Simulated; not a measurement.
# NiSi2/Si/NiSi2: the effect of an inserted layer, part 2 of 3

What does a monolayer at the interface do to tunnelling in NiSi2/Si/NiSi2? Both electrodes are NiSi2 fluorite(111); the barrier is Si diamond(111) (whole bilayers). In the first transport cell, after relaxation, the nearest pair of electrode and barrier is Si–Si at 2.36 Å, along the normal, at the lower face and Si–Si at 2.36 Å, along the normal, at the upper one. Added layers are forced onto the same net, whatever their own spacing. All share a net of side 3.854 Å, which strains the lower electrode by +0.4 % and the barrier by -0.4 %, against typed lattice constants near PBE's. The first steps treat the bulk electrodes alone.

PBE DFT, plane waves, PAW files (the session's first sound run).

So far, transmission at the Fermi level (a spin, zone mean): step 4 (T(E) of the junction, inserted clean, atomic planes in the barrier 6) 0.0942; step 5 (conductance on a fine mesh, inserted clean, atomic planes in the barrier 6) 0.125.

## Step 6: Relaxing the interfaces, 15 atoms, inserted 1 monolayer of La at the left face

This step: PBE DFT, plane waves, PAW files.

System of this step: NiSi2/1 monolayer of La/Si/NiSi2. The cell holds 15 atoms: 12 Si, 2 Ni and 1 La. Cell: a = 3.854 Å, b = 3.854 Å, c = 37.218 Å, α = 90.0°, β = 90.0°, γ = 120.0°. Vacuum lies along c.

The new interface needs a relaxation of its own, since bond lengths at the faces set the dipole and the overlap. A short slab in vacuum serves: only the barrier and the layers next to it are taken over, and later cells can add or drop layers in the barrier's middle. The dipole correction removes the field that unlike faces would set up across the vacuum.

Contents of input.yaml:

```yaml
crystal:
  lattice:
    - [3.854, 0.0, 0.0]
    - [-1.927, 3.3376619062, 0.0]
    - [0.0, 0.0, 37.2184552639]
  atoms:
    - { symbol: Si, position: [0.33333333, 0.66666667, 0.2149471262] }
    - { symbol: Si, position: [0.0, 0.0, 0.256952844] }
    - { symbol: Ni, position: [0.33333333, 0.66666667, 0.2779557029] }
    - { symbol: Si, position: [0.66666667, 0.33333333, 0.2989585618] }
    - { symbol: La, position: [0.0, 0.0, 0.3618661504] }
    - { symbol: Si, position: [0.0, 0.0, 0.4486510526] }
    - { symbol: Si, position: [0.33333333, 0.66666667, 0.4699176236] }
    - { symbol: Si, position: [0.33333333, 0.66666667, 0.5337173364] }
    - { symbol: Si, position: [0.66666667, 0.33333333, 0.5549839073] }
    - { symbol: Si, position: [0.66666667, 0.33333333, 0.6187836202] }
    - { symbol: Si, position: [0.0, 0.0, 0.6400501911] }
    - { symbol: Si, position: [0.0, 0.0, 0.7010414382] }
    - { symbol: Ni, position: [0.33333333, 0.66666667, 0.7220442971] }
    - { symbol: Si, position: [0.66666667, 0.33333333, 0.743047156] }
    - { symbol: Si, position: [0.33333333, 0.66666667, 0.7850528738] }
kpoints:
  mp_grid: { grid: [8, 8, 1] }
scf:
  occupations: { method: fermi_dirac, width: 0.1 }
  max_iter: 150
hamiltonian:
  xc: pbe
efield:
  axis: 3
  dipole_correction: true
relax:
  f_tol: 0.04
  max_steps: 60
output:
  forces: true
```

Started as:

```console
$ dft run input.yaml --threads 8 --pin off --max-ram 24576MiB --backend cpu --events-out ev --progress --plain --runs-dir out
```

Elapsed: 18 s, on 8 threads of Arm Neoverse V2, shared host; peak memory 1.5 GiB.

The steps of the relaxation:

| step | energy less that of the first step (eV) | largest force component (eV/Å) |
| --- | --- | --- |
| 1 | 0.0000 | 0.8988 |
| 2 | -0.4123 | 0.7089 |
| 3 | -0.5149 | 0.3549 |
| 4 | -0.5261 | 0.2568 |
| 5 | -0.5342 | 0.0325 |
| 6 | -0.5342 | 0.0325 |

Forces are held to the 6 operations that the run works with; a distortion that breaks them can't arise in this run.

The atoms that moved most (Å):

| atom | dx | dy | dz | length |
| --- | --- | --- | --- | --- |
| Ni3 | 0.000 | 0.000 | 0.450 | 0.450 |
| Si1 | 0.000 | 0.000 | 0.437 | 0.437 |
| Si4 | 0.000 | 0.000 | 0.317 | 0.317 |
| Si2 | 0.000 | 0.000 | 0.225 | 0.225 |
| Si6 | 0.000 | 0.000 | -0.207 | 0.207 |
| Si7 | 0.000 | 0.000 | -0.193 | 0.193 |
| Si11 | 0.000 | 0.000 | -0.186 | 0.186 |
| Si9 | 0.000 | 0.000 | -0.186 | 0.186 |

Numbers from this step:

```
free energy               : -25558.8192 eV
Fermi energy              : 2.834 eV
work function, upper face : 5.306 eV
work function, lower face : 5.038 eV
dipole moment             : -0.01901 e·Å
dipole field              : -0.007186 V/Å
```

The largest force component on a free atom ends at 0.032 eV/Å. The work functions of the outer faces are 5.04 and 5.31 eV.

## Step 7: Transmission over a wide range of energy, inserted 1 monolayer of La at the left face, gap between the electrodes 14.56 Å

This step: PBE DFT, plane waves, PAW files; ballistic transmission by layer matching between semi-infinite leads.

System of this step: NiSi2/1 monolayer of La/Si/NiSi2. The cell holds 57 atoms: 40 Si, 16 Ni and 1 La. Its edges and angles: a = 3.854 Å, b = 3.854 Å, c = 78.939 Å, α = 90.0°, β = 90.0°, γ = 120.0°. Regions: left electrode, 25 atoms (17 Si and 8 Ni); barrier, 7 atoms (1 La and 6 Si); right electrode, 25 atoms (17 Si and 8 Ni). Vacuum lies along c.

A wide window again for the changed junction, to set beside the clean one.

Contents of input.yaml:

```yaml
crystal:
  lattice:
    - [3.854, 0.0, 0.0]
    - [-1.927, 3.3376619062, 0.0]
    - [0.0, 0.0, 78.9387701907]
  atoms:
    - { symbol: Si, position: [0.0, 0.0, 0.0886763245] }
    - { symbol: Si, position: [0.66666667, 0.33333333, 0.1085134482] }
    - { symbol: Ni, position: [0.0, 0.0, 0.1185759876] }
    - { symbol: Si, position: [0.33333333, 0.66666667, 0.128638527] }
    - { symbol: Si, position: [0.0, 0.0, 0.1484756507] }
    - { symbol: Ni, position: [0.33333333, 0.66666667, 0.1585381901] }
    - { symbol: Si, position: [0.66666667, 0.33333333, 0.1686007295] }
    - { symbol: Si, position: [0.33333333, 0.66666667, 0.1884378532] }
[... 45 atom lines left out ...]
    - { symbol: Si, position: [0.33333333, 0.66666667, 0.871361473] }
    - { symbol: Ni, position: [0.66666667, 0.33333333, 0.8814240124] }
    - { symbol: Si, position: [0.0, 0.0, 0.8914865518] }
    - { symbol: Si, position: [0.66666667, 0.33333333, 0.9113236755] }
kpoints:
  mp_grid: { grid: [8, 8, 1] }
scf:
  occupations: { method: fermi_dirac, width: 0.1 }
  max_iter: 150
hamiltonian:
  xc: pbe
output:
  transmission:
    kmesh: [12, 12]
    e_range: [-3, 3]
    de: 0.1
    leads: [[10, 13], [43, 46]]
  dos: { projected: true, e_range: [-6, 5], de: 0.05 }
  write_potential: true
  write_density: true
  volumetric_format: npy
  elf: true
```

Wall time 3.7 min (8 threads); peak memory 10 GiB.

This step gave:

- free energy: -125132.8826 eV
- Fermi energy: 8.695 eV
- transmission at the Fermi level (a spin, zone mean): 0.09407
- channels of the lower lead: 1.076
- channels of the upper lead: 1.076
- potential step in the lower lead: 7.7 meV
- potential step in the upper lead: 11.5 meV

One spin. Transmission, zone mean against energy, zero at the Fermi level:

| energy (eV) | transmission, zone mean |
| --- | --- |
| -3.00 | 0.0563 |
| -2.90 | 0.142 |
| -2.80 | 0.0460 |
| -2.60 | 0.0566 |
| -2.40 | 0.0901 |
| -2.20 | 0.131 |
| -2.10 | 0.187 |
| -2.00 | 0.155 |
| -1.80 | 0.0850 |
| -1.60 | 0.110 |
| -1.30 | 0.0512 |
| -1.10 | 0.0325 |
| -0.90 | 0.0495 |
| -0.70 | 0.0740 |
| -0.50 | 0.129 |
| -0.30 | 0.120 |
| -0.10 | 0.0710 |
| 0.00 | 0.0941 |
| 0.10 | 0.0511 |
| 0.30 | 0.0449 |
| 0.50 | 0.0328 |
| 0.70 | 0.0531 |
| 0.90 | 0.124 |
| 1.10 | 0.0384 |
| 1.30 | 0.0907 |
| 1.50 | 0.226 |
| 1.60 | 0.135 |
| 1.80 | 0.112 |
| 2.00 | 0.0806 |
| 2.10 | 0.510 |
| 2.20 | 0.416 |
| 2.40 | 0.299 |
| 2.60 | 0.500 |
| 2.80 | 0.559 |
| 3.00 | 0.608 |

One spin. Open channels, zone mean against energy, zero at the Fermi level:

| energy (eV) | lower lead | upper lead |
| --- | --- | --- |
| -3.00 | 1.11 | 1.11 |
| -2.70 | 1.51 | 1.51 |
| -2.40 | 1.76 | 1.76 |
| -2.10 | 1.80 | 1.80 |
| -1.90 | 1.84 | 1.84 |
| -1.60 | 1.72 | 1.72 |
| -1.30 | 1.40 | 1.40 |
| -1.00 | 1.02 | 1.02 |
| -0.70 | 0.979 | 0.979 |
| -0.40 | 0.681 | 0.681 |
| -0.10 | 1.12 | 1.12 |
| 0.00 | 1.08 | 1.08 |
| 0.10 | 1.24 | 1.20 |
| 0.40 | 1.41 | 1.37 |
| 0.70 | 1.67 | 1.67 |
| 1.00 | 2.05 | 2.05 |
| 1.30 | 1.59 | 1.59 |
| 1.60 | 1.03 | 0.986 |
| 1.90 | 0.701 | 0.701 |
| 2.10 | 2.49 | 2.49 |
| 2.40 | 2.93 | 2.93 |
| 2.70 | 3.12 | 3.12 |
| 3.00 | 2.71 | 2.71 |

Transmission over k1 and k2. At 0.0000 eV from the Fermi level; zeros and values more than six decades under the largest are shown at that floor.

log10 of the mean of each cell; the least values stand at a floor. Values, 12 rows by 12 columns:
```
-3.0 -2.4 -2.5 -5.9 -5.9 -2.5 -2.4 -3.0 -4.8 -5.9 -5.9 -4.8
-5.9 -2.5 -1.2 -1.5 -2.1 -1.5 -1.2 -2.5 -5.9 -5.9 -5.9 -5.9
-5.9 -5.9 -1.5 -1.2 -1.2 -1.2 -1.2 -1.5 -5.9 -5.9 -5.9 -5.9
-5.9 -5.9 -2.1 -1.2 -0.6  0.0 -0.6 -1.2 -2.1 -5.9 -5.9 -4.8
-3.0 -2.5 -1.5 -1.2  0.0 -0.3 -0.3  0.0 -1.2 -1.5 -2.5 -3.0
-3.5 -2.4 -1.2 -1.2 -0.6 -0.3  0.1 -0.3 -0.6 -1.2 -1.2 -2.4
-3.0 -3.0 -2.5 -1.5 -1.2  0.0 -0.3 -0.3  0.0 -1.2 -1.5 -2.5
-5.9 -4.8 -5.9 -5.9 -2.1 -1.2 -0.6  0.0 -0.6 -1.2 -2.1 -5.9
-5.9 -5.9 -5.9 -5.9 -5.9 -1.5 -1.2 -1.2 -1.2 -1.2 -1.5 -5.9
-5.9 -5.9 -5.9 -5.9 -5.9 -2.5 -1.2 -1.5 -2.1 -1.5 -1.2 -2.5
-3.0 -4.8 -5.9 -5.9 -4.8 -3.0 -2.4 -2.5 -5.9 -5.9 -2.5 -2.4
-3.5 -3.0 -5.9 -5.9 -5.9 -3.0 -3.5 -3.0 -5.9 -5.9 -5.9 -3.0
```
Columns: k1 (b1) from -0.5 to 0.417; rows upwards: k2 (b2) from -0.5 to 0.417.

Open channels of the lower lead over k1 and k2. At 0.0000 eV from the Fermi level.

Ten even steps from '_' (0.00) to '@' (3.00):
```
------____--------____--
__----**--**----________
____**@@****@@**________
____--**@@--@@**--____--
----****--****--****----
------@@@@******@@@@----
------****--****--****--
__--____--**@@--@@**--__
__________**@@****@@**__
__________----**--**----
----____--------____----
----______------______--
```
Columns: k1 (b1) from -0.5 to 0.417; rows upwards: k2 (b2) from -0.5 to 0.417.

Projected DOS an atom over height of the atomic layer and energy from the Fermi level. Layers: Si Si Ni Si Si Ni Si Si Ni Si Si Ni Si Si Ni Si Si Ni Si Si Ni Si Si Ni Si La Si Si Si Si Si Si Si Ni Si Si Ni Si Si Ni Si Si Ni Si Si Ni Si Si Ni Si Si Ni Si Si Ni Si Si; projections on atoms miss part of the total, and the computed bands can run out at the top of the range; a column is the mean of 4 neighbouring layers, the last of those left over.

Values in states/eV, 22 rows by 15 columns, each cell a mean:
```
0.41 0.43 0.33 0.41 0.40 0.36 0.88 0.57 0.46 0.37 0.39 0.39 0.32 0.39 0.61
0.47 0.47 0.42 0.43 0.41 0.35 0.90 0.62 0.46 0.43 0.46 0.47 0.43 0.43 0.69
0.40 0.45 0.48 0.52 0.51 0.40 3.30 0.44 0.36 0.42 0.54 0.50 0.45 0.35 0.55
0.47 0.30 0.24 0.27 0.32 0.36 3.99 0.30 0.33 0.21 0.22 0.25 0.27 0.37 0.78
0.55 0.39 0.32 0.34 0.35 0.33 1.27 0.21 0.40 0.36 0.38 0.37 0.34 0.44 0.86
0.34 0.42 0.41 0.47 0.42 0.36 0.83 0.13 0.36 0.43 0.48 0.48 0.40 0.35 0.43
0.38 0.36 0.38 0.38 0.41 0.43 0.75 0.06 0.25 0.36 0.37 0.37 0.37 0.32 0.58
0.31 0.28 0.29 0.27 0.27 0.27 0.34 0.10 0.24 0.28 0.27 0.26 0.29 0.23 0.51
0.29 0.16 0.19 0.20 0.19 0.14 0.51 0.24 0.32 0.20 0.19 0.19 0.17 0.19 0.54
0.26 0.18 0.18 0.17 0.18 0.17 0.72 0.32 0.47 0.22 0.19 0.19 0.18 0.22 0.40
0.63 0.38 0.31 0.29 0.28 0.30 0.51 0.37 0.48 0.29 0.29 0.30 0.35 0.46 1.16
0.70 0.41 0.44 0.42 0.41 0.49 0.61 0.48 0.76 0.48 0.43 0.40 0.44 0.58 0.86
0.80 0.59 0.81 0.62 0.62 0.80 0.71 0.78 0.98 0.75 0.60 0.63 0.78 0.71 0.73
0.65 0.59 0.94 0.64 0.64 0.92 0.52 0.69 1.55 0.97 0.64 0.63 0.91 0.61 0.45
1.22 0.94 1.62 0.90 0.85 1.47 0.49 0.66 1.20 1.80 0.88 0.89 1.65 1.13 0.56
1.37 1.64 3.04 1.64 1.65 3.08 0.49 0.65 0.73 2.83 1.64 1.64 3.04 1.32 0.41
0.82 0.77 1.19 0.72 0.77 1.59 0.38 0.49 0.56 1.22 0.78 0.77 1.25 0.85 0.23
0.67 0.66 0.95 0.71 0.69 0.90 0.26 0.28 0.79 0.95 0.63 0.65 0.90 0.69 0.18
0.78 0.96 1.24 0.92 0.90 0.92 0.30 0.23 0.70 1.33 0.97 0.95 1.24 0.91 0.18
0.52 0.90 1.11 0.97 0.95 1.14 0.23 0.11 0.42 1.02 0.94 0.94 1.12 0.65 0.18
0.31 0.49 0.52 0.46 0.50 0.54 0.26 0.22 0.29 0.49 0.50 0.49 0.52 0.40 0.18
0.28 0.34 0.32 0.34 0.34 0.35 0.29 0.30 0.25 0.32 0.33 0.33 0.31 0.31 0.21
```
Columns: height of the atomic layer (Å) from 8.77 to 71.9 (not evenly spaced); rows upwards: energy from the Fermi level (eV) from -6 to 3.2.

Valence density in the ca plane at fractional y = 0.000, with atoms of Si and Ni and La within 0.2 Å of it. It is the smooth field of the valence electrons, not physical close to the nuclei.

Ten steps, logarithmic in the rise over the least value, from '0' (0 e/Å³) to '9' (42 e/Å³), each cell a mean:
```
00000000000000111011125884111001100000000100
00000000000000011111112432111111100000001111
00000000000000000100011111100111110000001111
00000000000000000000001111000001111100111110
00000000000000000000001111000001111111111110
00000000000000000000001111000001111111111110
00000000000000000000011111000011111000011111
00000000000000001111111221111111100000001111
00000000000000011111114663111111100000001111
00000000000000110001126995211000100000000100
```
Columns run along c (16.0 Å, from fractional 0.01 to 0.21 of the cell), rows up along a (3.9 Å). Atoms in or near the plane, at fractional coordinates: Si at (0.09, 0.00), Ni at (0.12, 0.00), Si at (0.15, 0.00), Si at (0.21, 0.00).

Electrostatic potential energy in the ca plane at fractional y = 0.000, with atoms of Si and Ni and La within 0.2 Å of it. With pseudopotentials it is smooth inside the atoms' cores, unlike the true potential.

Values in eV, 6 rows by 16 columns, each cell a mean:
```
 14  14  14  14  13  -7 -34   1 -37  -8 -21 -24   9  11   7 -32
 14  14  14  14  13   9   3   8   3   7   4   4   9   9   8   2
 14  14  14  14  13  13  11   7   7   6   9   7   5   7   5   8
 14  14  14  14  13  12  10   8   7   7   9   7   6   7   6   8
 14  14  14  14  13   6  -6   7  -6   5  -1  -2   9  10   8  -5
 14  14  14  14  13 -11 -42  -2 -45 -13 -28 -31   9  11   6 -40
```
Columns run along c (16.0 Å, from fractional 0.01 to 0.21 of the cell; values clipped at the 3rd and 97th percentile), rows up along a (3.9 Å). Atoms in or near the plane, at fractional coordinates: Si at (0.09, 0.00), Ni at (0.12, 0.00), Si at (0.15, 0.00), Si at (0.21, 0.00).

ELF in the ca plane at fractional y = 0.000, with atoms of Si and Ni and La within 0.2 Å of it. It is the smooth field of the valence electrons, not physical close to the nuclei.

Ten even steps from '0' (0.01) to '9' (0.94), each cell a mean:
```
00000000001454336998433431000014533366224532
00012211001478756787557642100124675565322222
11246653112578875445677544322344566554432234
23579985323467753112444345555555444333455555
34689997433456531001222346666665322223456654
34689986433466642001233346666665333333456654
22468874222578864223565445444455455444444444
10134432001578876666677643211234676665322223
00001100001466436897435642000014653466223322
00000000001342336998442331000013424367235632
```
Columns run along c (16.0 Å, from fractional 0.49 to 0.70 of the cell), rows up along a (3.9 Å). Atoms in or near the plane, at fractional coordinates: Si at (0.56, 0.00), Si at (0.59, 0.00), Si at (0.65, 0.00), Ni at (0.68, 0.00).

At the Fermi level the transmission is 0.094, as a zone mean for one spin on this coarse mesh. In the worse lead the potential repeats within 12 meV, which the program lets pass.

## Step 8: Conductance on a fine mesh, inserted 1 monolayer of La at the left face, gap between the electrodes 14.56 Å

The conductance of the changed junction, on the mesh and energies of the first conductance run.

input.yaml, as its differences from that of step 7:

```diff
@@ -72,10 +72,5 @@
   transmission:
-    kmesh: [12, 12]
-    e_range: [-3, 3]
-    de: 0.1
+    kmesh: [24, 24]
+    e_range: [-0.26, 0.27]
+    de: 0.0375
     leads: [[10, 13], [43, 46]]
-  dos: { projected: true, e_range: [-6, 5], de: 0.05 }
-  write_potential: true
-  write_density: true
-  volumetric_format: npy
-  elf: true
```

The job ended after 4.1 min (8 threads; peak memory 9.9 GiB; 27 min of CPU time).

Numbers from this step:

| Quantity | Value |
| --- | --- |
| transmission at the Fermi level (a spin, zone mean) | 0.06662 |
| channels of the lower lead | 1.019 |
| channels of the upper lead | 1.019 |
| ballistic conductance of the lower lead | 6.22e14 S/m² |
| junction conductance | 3.77e13 S/m² |
| error estimates by source, in the log's order | 0.2, 0.1, 19.1, 33, 8.5 % |
| resistance-area product beyond the leads | 0.02489 Ω um² |

One spin. The transmission, zone mean by energy, zero at the Fermi level:

| energy (eV) | transmission, zone mean |
| --- | --- |
| -0.260 | 0.119 |
| -0.223 | 0.103 |
| -0.185 | 0.0932 |
| -0.147 | 0.0687 |
| -0.110 | 0.0735 |
| -0.072 | 0.0765 |
| -0.035 | 0.0820 |
| 0.003 | 0.0666 |
| 0.040 | 0.0484 |
| 0.077 | 0.0463 |
| 0.115 | 0.0438 |
| 0.152 | 0.0475 |
| 0.190 | 0.0490 |
| 0.228 | 0.0516 |
| 0.265 | 0.0517 |

One spin. Open channels, zone mean against energy, zero at the Fermi level:

| energy (eV) | lower lead | upper lead |
| --- | --- | --- |
| -0.260 | 0.821 | 0.842 |
| -0.223 | 0.894 | 0.873 |
| -0.185 | 0.894 | 0.915 |
| -0.147 | 0.946 | 0.936 |
| -0.110 | 1.01 | 0.988 |
| -0.072 | 1.01 | 1.01 |
| -0.035 | 1.03 | 1.03 |
| 0.003 | 1.02 | 1.02 |
| 0.040 | 1.04 | 1.06 |
| 0.077 | 1.08 | 1.08 |
| 0.115 | 1.13 | 1.13 |
| 0.152 | 1.14 | 1.14 |
| 0.190 | 1.16 | 1.16 |
| 0.228 | 1.24 | 1.24 |
| 0.265 | 1.28 | 1.28 |

Transmission over k1 and k2. At 0.0025 eV from the Fermi level; zeros and values more than six decades under the largest are shown at that floor.

log10 of the mean of each cell; the least values stand at a floor. Values, 12 rows by 16 columns:
```
-2.9 -2.6 -2.6 -2.9 -6.1 -6.1 -2.9 -2.5 -2.6 -3.0 -3.6 -5.3 -6.1 -6.1 -4.2 -3.4
-3.5 -2.5 -1.6 -0.8 -1.9 -2.5 -1.5 -0.9 -1.5 -2.2 -4.0 -5.8 -6.1 -6.1 -6.1 -5.5
-6.1 -3.2 -1.0 -0.9 -1.3 -1.3 -1.2 -1.3 -0.9 -1.0 -2.4 -6.1 -6.1 -6.1 -6.1 -6.1
-6.1 -6.1 -2.7 -1.6 -1.0 -0.6 -0.5 -0.5 -0.7 -1.1 -2.0 -2.8 -6.1 -6.1 -5.2 -5.2
-3.2 -2.7 -1.3 -1.6 -1.2 -0.4 -0.4 -0.5 -0.4 -0.4 -1.2 -1.5 -1.5 -1.7 -3.2 -3.2
-3.0 -2.4 -1.2 -0.9 -1.0 -0.5 -0.4 -0.8 -0.5 -0.5 -0.4 -0.8 -1.0 -1.0 -2.2 -2.7
-3.1 -2.9 -2.2 -0.9 -1.4 -0.9 -0.5 -0.4 -0.6 -0.5 -0.4 -0.5 -1.2 -0.9 -1.3 -2.6
-3.9 -3.8 -4.1 -3.2 -2.4 -2.0 -1.2 -0.6 -0.5 -0.3 -0.4 -0.7 -1.2 -2.0 -2.4 -3.5
-6.1 -6.1 -6.1 -6.1 -6.1 -6.1 -1.8 -1.3 -0.9 -1.1 -1.0 -0.9 -1.3 -1.6 -2.4 -6.1
-6.1 -6.1 -6.1 -6.1 -6.1 -6.1 -1.7 -0.9 -0.9 -1.1 -1.9 -1.7 -1.0 -0.7 -1.3 -3.1
-3.4 -4.2 -6.1 -6.1 -6.1 -5.0 -3.3 -2.5 -2.0 -1.3 -2.4 -6.1 -1.6 -1.5 -2.1 -2.6
-3.2 -3.2 -4.1 -6.1 -6.1 -5.5 -3.3 -3.1 -3.0 -2.9 -4.0 -6.1 -6.1 -4.6 -3.0 -2.9
```
Columns: k1 (b1) from -0.5 to 0.458; rows upwards: k2 (b2) from -0.5 to 0.458.

G = 3.8e13 S/m² (1/G = 0.0265 Ω µm²), 0.51 times the clean junction. The largest error estimate is 33 %, from the leads' potential steps. In the worse lead the potential repeats within 12 meV, which the program lets pass, though it still puts 33 % of error on the junction's conductance through them.

## Step 9: Relaxation, 15 atoms, inserted 1 monolayer of Ta at the left face

This step: PBE DFT, plane waves, PAW files.

System of this step: NiSi2/1 monolayer of Ta/Si/NiSi2. The cell holds 15 atoms: 12 Si, 2 Ni and 1 Ta. Cell: a = 3.854 Å, b = 3.854 Å, c = 36.304 Å, α = 90.0°, β = 90.0°, γ = 120.0°. Vacuum lies along c.

Contents of input.yaml:

```yaml
crystal:
  lattice:
    - [3.854, 0.0, 0.0]
    - [-1.927, 3.3376619062, 0.0]
    - [0.0, 0.0, 36.3039332232]
  atoms:
    - { symbol: Si, position: [0.33333333, 0.66666667, 0.220361798] }
    - { symbol: Si, position: [0.0, 0.0, 0.2634256699] }
    - { symbol: Ni, position: [0.33333333, 0.66666667, 0.2849576058] }
    - { symbol: Si, position: [0.66666667, 0.33333333, 0.3064895418] }
    - { symbol: Ta, position: [0.0, 0.0, 0.3559828356] }
    - { symbol: Si, position: [0.0, 0.0, 0.4347621783] }
    - { symbol: Si, position: [0.33333333, 0.66666667, 0.4565644694] }
    - { symbol: Si, position: [0.33333333, 0.66666667, 0.5219713426] }
    - { symbol: Si, position: [0.66666667, 0.33333333, 0.5437736337] }
    - { symbol: Si, position: [0.66666667, 0.33333333, 0.6091805069] }
    - { symbol: Si, position: [0.0, 0.0, 0.630982798] }
    - { symbol: Si, position: [0.0, 0.0, 0.6935104582] }
    - { symbol: Ni, position: [0.33333333, 0.66666667, 0.7150423942] }
    - { symbol: Si, position: [0.66666667, 0.33333333, 0.7365743301] }
    - { symbol: Si, position: [0.33333333, 0.66666667, 0.779638202] }
kpoints:
  mp_grid: { grid: [8, 8, 1] }
scf:
  occupations: { method: fermi_dirac, width: 0.1 }
  max_iter: 150
hamiltonian:
  xc: pbe
efield:
  axis: 3
  dipole_correction: true
relax:
  f_tol: 0.04
  max_steps: 60
output:
  forces: true
```

It took 24 s on 8 threads; peak memory 1.5 GiB.

[end of part 2 of 3]

[Logs are printed without paths, hosts, clocks, repeated set-up lines and the standing remarks that a program may print on its own settings, such as how far it seeks lower states.]

[Hosts, paths, dates, database ids (printed as entryN), source tags and the programs' standing remarks are cut or masked in the printed files.]
